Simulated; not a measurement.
Computed results, one entry a study.

```
! title: Simulated STM of Ni monolayer on Ta(100), started antiferromagnetic
! method: plane-wave DFT, PBE, built-in PAW; Tersoff-Hamann images (and 1 further level or step)
! program: unnamed code
! settings of one run: cutoff 420 eV, 14×14×1 k-mesh, Fermi-Dirac occupations, smearing width 0.05 eV, collinear spin, surface Ni monolayer on Ta(100), started antiferromagnetic, biases (-0.3, -1, -2, 0.3, 1, 2) V, heights (3, 5) Å, starting moments 0 0 0 0 0 0 0 0 0 0 3 -3 μB
! cost: 4 runs, 9.2 min in all on 4 threads of AMD EPYC 9R45, shared host (the runs of this entry)
! notes: The program’s warnings: given moment on shells, seeded moment not kept and xc potential rough in thin density. The in-plane cell was held at the value typed in, not relaxed. Spin-orbit coupling is left out, which matters for the bands of elements this heavy.
! work function: 4.58 eV
! filled states, sample bias -0.3 V, setpoint the mean density at 3 Å: corrugation 0.14 Å, highest over Ni
! filled states, sample bias -0.3 V, setpoint the mean density at 5 Å: corrugation 0.027 Å, highest over Ni
! filled states, sample bias -1 V, setpoint the mean density at 3 Å: corrugation 0.17 Å, highest over Ni
! filled states, sample bias -1 V, setpoint the mean density at 5 Å: corrugation 0.028 Å, highest over Ni
! filled states, sample bias -2 V, setpoint the mean density at 3 Å: corrugation 0.16 Å, highest over Ni
! filled states, sample bias -2 V, setpoint the mean density at 5 Å: corrugation 0.025 Å, highest over Ni
! empty states, sample bias +0.3 V, setpoint the mean density at 3 Å: corrugation 0.18 Å, highest over Ni
! empty states, sample bias +0.3 V, setpoint the mean density at 5 Å: corrugation 0.043 Å, highest over Ni
! empty states, sample bias +1 V, setpoint the mean density at 3 Å: corrugation 0.23 Å, highest over Ni
! empty states, sample bias +1 V, setpoint the mean density at 5 Å: corrugation 0.069 Å, highest over Ni
! empty states, sample bias +2 V, setpoint the mean density at 3 Å: corrugation 0.16 Å, highest over Ni
! empty states, sample bias +2 V, setpoint the mean density at 5 Å: corrugation 0.034 Å, highest over Ni
CELL_PARAMETERS angstrom
4.68105 0.00000 0.00000
0.00000 4.68105 0.00000
0.00000 0.00000 25.00631
ATOMIC_POSITIONS crystal
Ta 0.00000 0.50000 0.33991
Ta 0.50000 0.00000 0.33991
Ta 0.00000 0.00000 0.40610
Ta 0.50000 0.50000 0.40610
Ta 0.00000 0.50000 0.47137
Ta 0.50000 0.00000 0.47137
Ta 0.00000 0.00000 0.53876
Ta 0.50000 0.50000 0.53876
Ta 0.00000 0.50000 0.60508
Ta 0.50000 0.00000 0.60508
Ni 0.00000 0.00000 0.65150
Ni 0.50000 0.50000 0.65150
```

[Logs are printed without paths, hosts, clocks, repeated set-up lines and the standing remarks that a program may print on its own settings, such as how far it seeks lower states.]

[Hosts, paths, dates, database ids (printed as entryN), source tags and the programs' standing remarks are cut or masked in the printed files.]
